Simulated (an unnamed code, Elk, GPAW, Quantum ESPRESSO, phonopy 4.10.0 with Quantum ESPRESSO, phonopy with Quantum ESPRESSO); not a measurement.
## RePb3 (Pm-3m): zone-centre modes from displaced atoms

Is this structure of RePb3 (Pm-3m) stable at the zone centre?

Calculated with Quantum ESPRESSO 7.5; DFT LDA, scalar-relativistic, plane waves, JTH PAW pseudopotentials (first level).

This is a report of a sequence of runs, with most program output left out.

The structure was built from a prototype and need not be the compound's stable phase.

## (1) Starting point

It takes space group Pm-3m (No. 221, cubic). Conventional cell: a = 4.695 Å, b = 4.695 Å, c = 4.695 Å, α = 90.00°, β = 90.00°, γ = 90.00°. Nearest to Re lie 12 Pb at 3.32 Å. Nearest to Pb lie 4 Re at 3.32 Å and 8 Pb at 3.32 Å. Farther neighbours are not listed.

Structure file:

```cif
data_structure
_symmetry_space_group_name_H-M 'Pm-3m'
_symmetry_Int_Tables_number 221
_cell_length_a 4.6949
_cell_length_b 4.6949
_cell_length_c 4.6949
_cell_angle_alpha 90.000
_cell_angle_beta 90.000
_cell_angle_gamma 90.000
_cell_volume 103.49
loop_
_atom_site_label
_atom_site_type_symbol
_atom_site_symmetry_multiplicity
_atom_site_Wyckoff_symbol
_atom_site_fract_x
_atom_site_fract_y
_atom_site_fract_z
_atom_site_occupancy
Re1 Re 1 a 0.00000 0.00000 0.00000 1
Pb1 Pb 3 c 0.00000 0.50000 0.50000 1
```

## (2) A probe with smearing

A cheap run with smearing and empty bands tells whether the crystal has a gap, which sets the smearing width and the k meshes later on.

This step: DFT LDA, scalar-relativistic, plane waves, PAW; PAW set soft_1 (unnamed code).

Input file input.yaml:

```yaml
crystal:
  lattice:
    - [4.69493948, 0.0, 0.0]
    - [0.0, 4.69493948, 0.0]
    - [0.0, 0.0, 4.69493948]
  atoms:
    - { symbol: Re, position: [0.0, 0.0, 0.0] }
    - { symbol: Pb, position: [0.0, 0.5, 0.5] }
    - { symbol: Pb, position: [0.5, 0.0, 0.5] }
    - { symbol: Pb, position: [0.5, 0.5, 0.0] }
kpoints:
  mp_grid: { grid: [4, 4, 4] }
hamiltonian:
  xc: lda
  pseudopotentials: { kind: paw, paw: { folder: soft_1 }, xc_functional: pbe }
scf:
  occupations: { method: gaussian, width: 0.1 }
output:
  forces: true
  stress: true
  eigenvalues: true
```

The run is started by

```bash
dft run input.yaml --threads 2 --pin off --max-ram 5120MiB --backend cpu --events-out ev --progress --plain --runs-dir out
```

Wall time 0.74 s (2 threads of Intel Xeon 6975P-C (Granite Rapids), shared host); peak memory 0.41 GiB; 1.3 s of CPU time.

Worked out from the results:

```
pressure          : -7.144 GPa
volume per atom   : 25.87 Å³
gap on the k-mesh : 0 eV
```

No gap opens on this mesh, so smearing is kept; the start stands at -7.1 GPa.

## (3) The level's own cell, Quantum ESPRESSO LDA

A level has its own equilibrium cell, which is sought here; levels that aren't relaxed below take the first one's cell. Plane waves with JTH PAW potentials: the basis doesn't move with the atoms and converges with the cutoff.

This step: DFT LDA, scalar-relativistic, plane waves, JTH PAW pseudopotentials (Quantum ESPRESSO 7.5).

Input file relax.py:

```python
import os
import numpy as np
from ase.io import read, write
from ase.calculators.espresso import Espresso, EspressoProfile
from ase.constraints import FixSymmetry
from ase.optimize import BFGS
from ase.filters import FrechetCellFilter

def calculator(label):
    return Espresso(profile=EspressoProfile(command='mpirun -n 2 pw.x -nk 2', pseudo_dir=os.path.abspath('pseudo')), directory=label,
                    pseudopotentials={'Re': 'Re.upf', 'Pb': 'Pb.upf'}, kpts=(10, 10, 10),
                    input_data=dict(ecutwfc=54.0, ecutrho=270.0, occupations='smearing', smearing='fd', degauss=0.00735, conv_thr=1e-10,
                                    mixing_beta=0.7, electron_maxstep=200, tprnfor=True, tstress=True))

atoms = read('POSCAR')
atoms.set_constraint(FixSymmetry(atoms, symprec=1e-3))
atoms.calc = calculator('relax')
opt = BFGS(FrechetCellFilter(atoms), trajectory='relax.traj')
if not opt.run(fmax=0.002, steps=80):
    raise RuntimeError('relaxation not converged')
print('cell', atoms.cell.cellpar().round(4), 'volume per atom', round(atoms.get_volume() / len(atoms), 4))
```

Input file POSCAR:

```
Re Pb
 1.0000000000000000
     4.6949394800000004    0.0000000000000000    0.0000000000000000
     0.0000000000000000    4.6949394800000004    0.0000000000000000
     0.0000000000000000    0.0000000000000000    4.6949394800000004
 Re  Pb 
   1   3
Direct
  0.0000000000000000  0.0000000000000000  0.0000000000000000
  0.0000000000000000  0.5000000000000000  0.5000000000000000
  0.5000000000000000  0.0000000000000000  0.5000000000000000
  0.5000000000000000  0.5000000000000000  0.0000000000000000
```

The run is started by

```bash
python relax.py
```

Step by step:

```csv
step,energy less that of the first step (eV),volume (Å³)
1,0.0000,103.49
2,-0.0571,102.14
3,-0.2456,90.65
4,-0.2609,92.65
5,-0.2603,92.39
```

```csv
"conventional cell, symmetrised",before,after,change
a (Å),4.695,4.521,-3.7 %
b (Å),4.695,4.521,-3.7 %
c (Å),4.695,4.521,-3.7 %
volume (Å³/atom),25.87,23.10,-10.7 %
```

The relaxed structure:

```
Re Pb
1.0
     4.52072    0.00000    0.00000
     0.00000    4.52072    0.00000
     0.00000    0.00000    4.52072
Re Pb
1 3
Direct
  0.00000 0.00000 0.00000
  0.00000 0.50000 0.50000
  0.50000 0.00000 0.50000
  0.50000 0.50000 0.00000
```

Numbers from this step:

```
volume per atom : 23.10 Å³
```

The cutoff is raised for this step, since the stress converges more slowly than the forces and a low one would shrink the cell.

## (4) Displaced cells, Quantum ESPRESSO LDA (own cell)

At the zone centre all cells move alike, so single atoms of the unit cell are moved, by 0.01 Å along the few directions that symmetry leaves unlike.

Input file forces.py:

```python
import os
import numpy as np
from ase.io import read, write
from ase.calculators.espresso import Espresso, EspressoProfile
from glob import glob

def calculator(label):
    return Espresso(profile=EspressoProfile(command='mpirun -n 2 pw.x -nk 2', pseudo_dir=os.path.abspath('pseudo')), directory=label,
                    pseudopotentials={'Re': 'Re.upf', 'Pb': 'Pb.upf'}, kpts=(10, 10, 10),
                    input_data=dict(ecutwfc=40.0, ecutrho=200.0, occupations='smearing', smearing='fd', degauss=0.00735, conv_thr=1e-10,
                                    mixing_beta=0.7, electron_maxstep=200, tprnfor=True, tstress=False))

forces = []
for name in sorted(glob('POSCAR-*')):
    atoms = read(name, format='vasp')
    atoms.calc = calculator(name.replace('POSCAR', 'disp'))
    forces.append(atoms.get_forces())
    print(name, 'energy', round(atoms.get_potential_energy(), 6), 'eV  largest force', round(float(abs(forces[-1]).max()), 5), 'eV/A', flush=True)
np.save('forces.npy', np.array(forces))
```

Input file POSCAR:

```
Re Pb
 1.0000000000000000
     4.5207178999999984    0.0000000000000000    0.0000000000000000
     0.0000000000000000    4.5207178999999984    0.0000000000000000
     0.0000000000000000    0.0000000000000000    4.5207178999999984
 Re  Pb 
   1   3
Direct
  0.0000000000000000  0.0000000000000000  0.0000000000000000
  0.0000000000000000  0.5000000000000000  0.5000000000000000
  0.5000000000000000  0.0000000000000000  0.5000000000000000
  0.5000000000000000  0.5000000000000000  0.0000000000000000
```

Input file displace.py:

```python
import phonopy
from phonopy.interface.calculator import read_crystal_structure, write_supercells_with_displacements

cell, info = read_crystal_structure('POSCAR', interface_mode='vasp')
ph = phonopy.Phonopy(cell, supercell_matrix=[1, 1, 1], primitive_matrix='P')
ph.generate_displacements(distance=0.01)
write_supercells_with_displacements('vasp', ph.supercell, ph.supercells_with_displacements)
ph.save('phonopy_disp.yaml')
print(len(ph.supercells_with_displacements), 'displaced supercells of', len(ph.supercell), 'atoms')
```

The run is started by

```bash
python displace.py
python forces.py
```

Hardware: 2 MPI ranks.

The largest force components lie between 0.017 and 0.047 eV/Å. The forces are taken at 40 Ry, well under the cutoff of the relaxation, so they carry a larger basis error.

## (5) Force constants by phonopy, Quantum ESPRESSO LDA (own cell)

Forces over shifts give the constants, symmetry fills in the rest, and the drift of the forces is removed so that the acoustic modes vanish at Γ.

Input file phonons.py:

```python
import numpy as np
import phonopy

ph = phonopy.load('phonopy_disp.yaml', produce_fc=False, is_nac=False)
f = np.load('forces.npy')
ph.forces = f - f.mean(axis=1, keepdims=True)
ph.produce_force_constants()
ph.symmetrize_force_constants()
ph.run_qpoints([[0, 0, 0]])
print('THz', np.round(ph.qpoints.frequencies[0], 3))
ph.set_irreps([0, 0, 0], degeneracy_tolerance=0.05)
ph.show_irreps()
```

The run is started by

```bash
python phonons.py
```

Numbers from this step:

```yaml
highest_optical_zone_centre_mode_no_lo_to_term: 115.3 cm⁻¹
lowest_optical_zone_centre_mode: -57.02 cm⁻¹
```

No LO-TO term; unit eigenvectors of the mass-weighted matrix. The modes at Γ (shares of kinetic energy by element, %) (negative means imaginary):

```csv
mode,frequency (cm⁻¹),symmetry,Re %,Pb %
1,-57.0,T1u,77,23
2,-57.0,T1u,77,23
3,-57.0,T1u,77,23
4,0.0,T1u,23,77
5,0.0,T1u,23,77
6,0.0,T1u,23,77
7,41.0,T2u,0,100
8,41.0,T2u,0,100
9,41.0,T2u,0,100
10,115.3,T1u,0,100
11,115.3,T1u,0,100
12,115.3,T1u,0,100
```

Displacements in mode 1 (-57.0 cm⁻¹), the largest set to 1:
```
Re1  0.00  0.34  1.00
Pb2  0.00 -0.11 -0.31
Pb3  0.00 -0.10 -0.31
Pb4  0.00 -0.11 -0.28
```

Displacements in mode 12 (115.3 cm⁻¹), the largest set to 1:
```
Re1  0.00  0.00 -0.02
Pb2  0.00  0.10 -0.49
Pb3  0.00 -0.20 -0.49
Pb4  0.00  0.10  1.00
```

The lowest optical mode at Γ is imaginary, 57i cm⁻¹.

## (6) Displaced cells, GPAW LDA dzp

Atomic orbitals (dzp) on a grid make a smaller and less complete basis than plane waves.

This step: DFT LDA, scalar-relativistic, numerical atomic orbitals (dzp), GPAW PAW setups (GPAW 26.7.0).

Input file forces.py:

```python
import os
import numpy as np
from ase.io import read, write
from gpaw import GPAW, FermiDirac
from glob import glob
from ase.parallel import parprint, world

def calculator(label):
    return GPAW(mode='lcao', basis='dzp', h=0.14, xc='LDA', kpts={'size': (10, 10, 10), 'gamma': True},
                occupations=FermiDirac(0.1), convergence={'density': 1e-7}, maxiter=200, txt=label + '.txt')

forces = []
for name in sorted(glob('POSCAR-*')):
    atoms = read(name, format='vasp')
    atoms.calc = calculator(name.replace('POSCAR', 'disp'))
    forces.append(atoms.get_forces())
    parprint(name, 'energy', round(atoms.get_potential_energy(), 6), 'eV  largest force', round(float(abs(forces[-1]).max()), 5), 'eV/A', flush=True)
if world.rank == 0:
    np.save('forces.npy', np.array(forces))
```

POSCAR is that of step 4.

displace.py is that of step 4.

The run is started by

```bash
python displace.py
mpirun -n 2 gpaw python forces.py
```

The run was cut off at its time limit.

The time allotted to this level ran out, so this level gives no phonons.

## (7) Displaced cells, Elk LDA

An all-electron basis needs no pseudopotential; its forces carry a basis error. Each shift is made both ways, which removes forces left at rest.

This step: DFT LDA, all-electron LAPW, scalar-relativistic valence (Elk 11.2.3 (patched)).

Input file forces.py:

```python
import os
import numpy as np
from ase.io import read, write
from ase.calculators.elk import ELK, ElkProfile
from glob import glob

def calculator(label):
    return ELK(profile=ElkProfile(command='elk', sppath=os.path.abspath('species') + '/'), directory=label, tasks=[0], xctype=3, ngridk=np.array((10, 10, 10)),
               rgkmax=7.0, gmaxvr=14.0, lmaxo=8, lmaxapw=10, stype=3, swidth=0.00367, epspot=1e-8, epsengy=1e-6, maxscl=200, mixtype=3, nempty=6)

forces = []
for name in sorted(glob('POSCAR-*')):
    atoms = read(name, format='vasp')
    atoms.calc = calculator(name.replace('POSCAR', 'disp'))
    forces.append(atoms.get_forces())
    print(name, 'energy', round(atoms.get_potential_energy(), 6), 'eV  largest force', round(float(abs(forces[-1]).max()), 5), 'eV/A', flush=True)
np.save('forces.npy', np.array(forces))
```

POSCAR is that of step 6.

displace.py, as its differences from that of step 6:

```diff
@@ -5,3 +5,3 @@
 ph = phonopy.Phonopy(cell, supercell_matrix=[1, 1, 1], primitive_matrix='P')
-ph.generate_displacements(distance=0.01)
+ph.generate_displacements(distance=0.03, is_plusminus=True)
 write_supercells_with_displacements('vasp', ph.supercell, ph.supercells_with_displacements)
```

The run is started by

```bash
python displace.py
OMP_NUM_THREADS=2 python forces.py
```

The run was cut off at its time limit.

The time allotted to this level ran out, so this level gives no phonons.

## (8) What came out

```yaml
space_group_after_relaxation: Pm-3m
highest_optical_zone_centre_mode_no_lo_to_term_first_level: 115.3 cm⁻¹
```

In words: With Quantum ESPRESSO LDA the optical modes of RePb3 at the zone centre run from 57i to 115 cm⁻¹, so the structure is a saddle point at this level. No phonons were obtained from GPAW LDA dzp and Elk LDA. These are harmonic frequencies at zero temperature: anharmonic shifts and linewidths and thermal expansion are left out. Spin-orbit coupling is left out, which can matter for the heavy elements here. In a metal the frequencies hang on the k mesh and the smearing, most of all near Kohn anomalies. The runs are without spin polarisation, although the cell has an odd electron count or an open d or f shell, so a magnetic state was not tested. The unnamed code's run uses PAW files made for PBE under another functional. The structure is a hypothetical one, built on a prototype.

[Host names and launcher messages were left out of these logs when they were recorded.]

[Logs are printed without paths, hosts, clocks, repeated set-up lines and the standing remarks that a program may print on its own settings, such as how far it seeks lower states.]

[Hosts, paths, dates, database ids (printed as entryN), source tags and the programs' standing remarks are cut or masked in the printed files.]
